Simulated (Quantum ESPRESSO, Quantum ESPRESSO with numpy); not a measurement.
## MgCdS2 (invented, alpha-NaFeO2 type): Seebeck coefficient, 900 K against p-type doping, fitted and tested on a withheld row

System: MgCdS2 (invented, alpha-NaFeO2 type), 1 Mg, 1 Cd and 2 S in the cell, space group R-3m. Cell as run: a = 6.486, b = 6.486, c = 6.486 Å, angles 33.6, 33.6, 33.6°, 4 atoms. From the study “MgCdS2 (invented, alpha-NaFeO2 type): band edges, effective masses and transport”.

Method: DFT PBEsol, scalar-relativistic, plane waves, GBRV ultrasoft pseudopotentials (Quantum ESPRESSO 7.5). Settings shared by all rows: cutoff 45 Ry. Semilocal functionals usually give gaps that are too small, and light masses that are too light along with them. Spin–orbit coupling is left out, which can shift and split bands of the heavier elements. The structure was built on a prototype and is not known to exist; its stability against other structures was not tested.

Mean of the diagonal.

Results; the value marked ? is withheld:

| p-type doping (cm⁻³) | Seebeck coefficient, 900 K (μV/K) |
| --- | --- |
| 1.000e17 | 239.8 |
| 1.000e18 | 817.4 |
| 3.000e18 | ? |
| 1.000e19 | 641.4 |
| 3.000e19 | 547.0 |
| 1.000e20 | 443.3 |
| 3.000e20 | 348.9 |
| 1.000e21 | 246.4 |

**Question.** What Seebeck coefficient, 900 K should the row at p-type doping = 3.000e18 cm⁻³ hold? Fit a suitable law to the other rows.

**Law.** For a non-degenerate semiconductor the Seebeck coefficient moves by (k/e) ln 10 = 198 μV/K for each decade of carriers, a straight line in log10 n. Only rows with |S| over 200 μV/K (a picked bound, near the onset of degeneracy) and past any maximum of |S| are used. In symbols, S = c0 + c1 log10 n, with Seebeck coefficient, 900 K in μV/K.

**Fit.** Least squares on 5 rows: the means are 19.9908 for log10 n and 445.4 for the value; the sums about the means are Sxx = 2.50063 and Sxy = -494.167. So c1 = Sxy/Sxx = -197.617 and c0 = 445.4 − c1 × 19.9908 = 4395.92.

| p-type doping (cm⁻³) | log10 n | computed | fit | computed − fit |
| --- | --- | --- | --- | --- |
| 1.000e19 | 19 | 641.4 | 641.20 | 0.20 |
| 3.000e19 | 19.477 | 547.0 | 546.93 | 0.07 |
| 1.000e20 | 20 | 443.3 | 443.58 | -0.28 |
| 3.000e20 | 20.477 | 348.9 | 349.32 | -0.42 |
| 1.000e21 | 21 | 246.4 | 245.96 | 0.44 |

The slope is -198 μV/K a decade, 100 % of the non-degenerate 198.

**Prediction.** At p-type doping = 3.000e18 cm⁻³, log10 n = 18.477, so the law predicts 744.55 μV/K. The computed value is 742.8 μV/K, 1.75 below the prediction (0.2 % of it). The row lies beyond the fitted rows, so this is an extrapolation. The miss is 5.6 times the rms residual of the fit, 0.31.

Measured cost of this study's runs, whether or not they are used above (Quantum ESPRESSO's pw.x, PBEsol, MgCdS2, 4 atoms, cutoff 45 Ry), all on 4 MPI ranks of Arm Neoverse V1, shared host:

| run | k-mesh | dense mesh | runs | wall time |
| --- | --- | --- | --- | --- |
| SCF | 6×6×6 | – | 1 | 29 s |
| cell relaxation | 9×9×9 | – | 1 | 12 min |
| SCF | 9×9×9 | – | 1 | 1.8 min |
| states at fixed density | 12×12×12 | 12×12×12 | 1 | 2.9 min |
| bands at fixed density | – | – | 3 | 20 s to 3.2 min each |

Each time is that of one step. Some steps read the files of earlier runs, which need not all be listed here.

[Hosts, paths, dates, database ids (printed as entryN), source tags and the programs' standing remarks are cut or masked in the printed files.]
